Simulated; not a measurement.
Records of electronic-structure calculations.

**The graphene bilayer (AB) between two gates**

The cell holds 4 atoms: 4 C. Its edges and angles: a = 2.465 Å, b = 2.465 Å, c = 36.803 Å, α = 90.0°, β = 90.0°, γ = 120.0°. Regions: layer 1: graphene, 2 atoms (2 C); layer 2: graphene, 2 atoms (2 C). Vacuum lies along c.

| Property | Result |
| --- | --- |
| method | plane-wave DFT, PBE-D3(BJ), built-in PAW (and 1 further level or step) |
| program | unnamed code |
| settings of one run | cutoff 420 eV, 114×114×1 k-mesh, Fermi-Dirac occupations, smearing width 0.02585 eV, 2 layers, stack graphene bilayer (AB), gates two, alike, added electrons 0, distance from the layer to a gate 4 Å |
| cost | 11 runs, 8.8 min in all on 4 threads of Intel Xeon 6975P-C (Granite Rapids), shared host (the runs of this entry) |
| notes | The program’s warnings: xc potential rough in thin density. |
| gap with uncharged gates | none |
| gate voltage at 11×10¹³ holes per cm² | -3.65 V |
| gate voltage at 6×10¹³ electrons per cm² | +2.12 V |
| total capacitance near 9×10¹³ holes per cm² | 5.26 µF/cm² |

Putting 11×10¹³ holes per cm² on the layer takes -3.65 V on the gates; how far the Fermi level moves against the bands is taken for single layers without spin and with an even electron count alone. Plates 4 Å apart on both sides would give 4.43 µF/cm² in vacuum; the computed total runs from 3.6 to 5.26 µF/cm². A value over that of the plates means that the screening charge has its centre outside the outer atoms; a low density of states works the other way.

[Hosts, paths, dates, database ids (printed as entryN), source tags and the programs' standing remarks are cut or masked in the printed files.]

[Maps of the electrostatic potential energy from the program leave out the sawtooth potential of an applied field or a dipole correction, so their vacuum need not be flat; planar profiles and work functions include it.]
